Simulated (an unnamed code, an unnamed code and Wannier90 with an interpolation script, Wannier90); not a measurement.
Rows from a G0W0 calculation on Te2Pt (1T monolayer) (unnamed code; G0W0 on PBE, plane waves, PAW; 6×6×1 mesh, 654 empty bands, screening to 80 eV), in eV. Spin-orbit coupling is left out.

```tsv
row	k	band	start	Σx	Σc at the solution	Vxc
A	(0.000, 0.167, 0.000)	c2	-2.748	-14.951	-3.055	-18.329
B	(0.000, 0.167, 0.000)	v2	-5.094	-17.614	1.148	-16.148
C	(0.000, 0.167, 0.000)	c1	-3.799	-15.024	-2.442	-17.765
D	(0.000, 0.167, 0.000)	v1	-5.036	-14.419	0.834	-13.205
E	Γ	v1	-4.797	-16.004	0.657	-15.032
F	Γ	c1	-2.465	-15.996	-2.969	-19.299
```

Q: Give the quasiparticle energies and the shift of each level.

The quasiparticle equation reads E = start + Σx + Σc(E) − Vxc.

```tsv
row	E (eV)	shift (eV)
A	-2.426	+0.322
B	-5.411	−0.317
C	-3.500	+0.299
D	-5.416	−0.380
E	-5.113	−0.316
F	-2.131	+0.335
```

Limits: not at the basis limit; no spin polarisation; d states lean on the start; no spin-orbit coupling.

Run time: 3.9 min on 12 threads of Arm Neoverse V2, shared host (unnamed code, G0W0, PBE, Te2Pt, 3 atoms, k-mesh 6×6×1, cutoff 420 eV, 654 empty bands, screening cutoff 80 eV, contour deformation).

[Paths, hosts, dates, memory and timing lines, banners, echoed tables and standing remarks are left out of the program output.]

[Logs are printed without paths, hosts, clocks, repeated set-up lines and the standing remarks that a program may print on its own settings, such as how far it seeks lower states.]

[Runs of the session that timed out or met a known fault of the program may be left out.]

[Hosts, paths, dates, database ids (printed as entryN), source tags and the programs' standing remarks are cut or masked in the printed files.]
